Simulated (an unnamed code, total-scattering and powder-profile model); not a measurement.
# Reading a pair distribution function

The sample is crystalline NaCu2Se2. G(r) = 4πr[ρ(r) − ρ₀] is calculated in real space: each pair gives a Gaussian of variance (Ui + Uj)(1 − δ₂/r² + Qbroad²r²) and weight bi bj/⟨b⟩², damped by exp(−(Qdamp r)²/2) and cut at Qmax. Settings: neutron weights, Uiso Se 0.006, Cu 0.0067, Na 0.0097 Å², Qmax 25 Å⁻¹, Qdamp 0.017 Å⁻¹, Qbroad 0.017 Å⁻¹, δ₂ 0 Å², r up to 12.0 Å.

r in Å, G in Å⁻²: 1.00 -0.7, 1.20 -0.8, 1.40 -0.9, 1.60 -1.1, 1.80 -1.2, 2.00 -1.3, 2.20 -0.8, 2.40 4.1, 2.60 2.1, 2.80 -0.3, 3.00 -1.4, 3.20 -0.2, 3.40 -1.3, 3.60 -0.7, 3.80 3.0, 4.00 0.1, 4.20 -1.8, 4.40 1.0, 4.60 1.7, 4.80 -2.6, 5.00 -2.7, 5.20 0.6, 5.40 3.8, 5.60 -2.6, 5.80 -1.7, 6.00 0.7, 6.20 -0.8, 6.40 -0.1, 6.60 2.5, 6.80 -0.9, 7.00 3.1, 7.20 -0.6, 7.40 -2.6, 7.60 1.9, 7.80 -2.7, 8.00 -0.9, 8.20 -1.7, 8.40 4.1, 8.60 1.8, 8.80 0.1, 9.00 1.3, 9.20 0.6, 9.40 -2.8, 9.60 0.2, 9.80 0.2, 10.00 -0.6, 10.20 -1.2, 10.40 0.7, 10.60 1.6, 10.80 1.8, 11.00 -4.2, 11.20 -1.2, 11.40 0.2, 11.60 2.1, 11.80 1.3, 12.00 -1.9

Q: Which pairs make the first peaks, at what distances and how many?

| maximum (Å) | G (Å⁻²) | heaviest pairs near it |
| --- | --- | --- |
| 2.44 | 4.4 | Se–Cu 2.433 Å, 4 per Se on average |
| 3.21 | -0.2 | Se–Na 3.207 Å, 4 per Se on average |
| 3.80 | 3.0 | Se–Se 3.799 Å, 4 per Se on average; Cu–Cu 3.799 Å, 4 per Cu on average; Cu–Na 3.783 Å, 4 per Cu on average |

Weights bi bj/⟨b⟩² an atom pair: Se–Se 1.30, Se–Cu 1.25, Se–Na 0.59, Cu–Cu 1.22, Cu–Na 0.57, Na–Na 0.27.

Further pairs under 3.3 Å, not among the heaviest above: Cu–Cu 2.686 Å, 4 per Cu.

Some elements scatter nearly alike (Se and Cu), so their split among the neighbours comes from the model, not from G(r).

Below the shortest distance G follows −4πρ₀r with ρ₀ = 0.0529 Å⁻³, a slope of -0.665 Å⁻³. The cut at Qmax adds ripples of period 2π/Qmax = 0.25 Å.

The structure:

Space group Fmmm (no. 69), a = 5.3720 Å, b = 5.3731 Å, c = 13.0865 Å.

```
site  atom    x    y       z
  8i    Se  1/2    0  0.3661
  8f    Cu  3/4  1/4     1/4
  4b    Na  1/2    0       0
```

A made-up structure: cell and coordinates come from a PBEsol relaxation of a made-up starting structure.

Run time: 56 s on 4 threads of Arm Neoverse V2, shared host (unnamed code, cell relaxation, PBEsol, spin-polarised, NaCu2Se2, 5 atoms, k-mesh 7×7×7, cutoff 420 eV).

[Logs are printed without paths, hosts, clocks, repeated set-up lines and the standing remarks that a program may print on its own settings, such as how far it seeks lower states.]

[A formula made up here can match a known compound.]
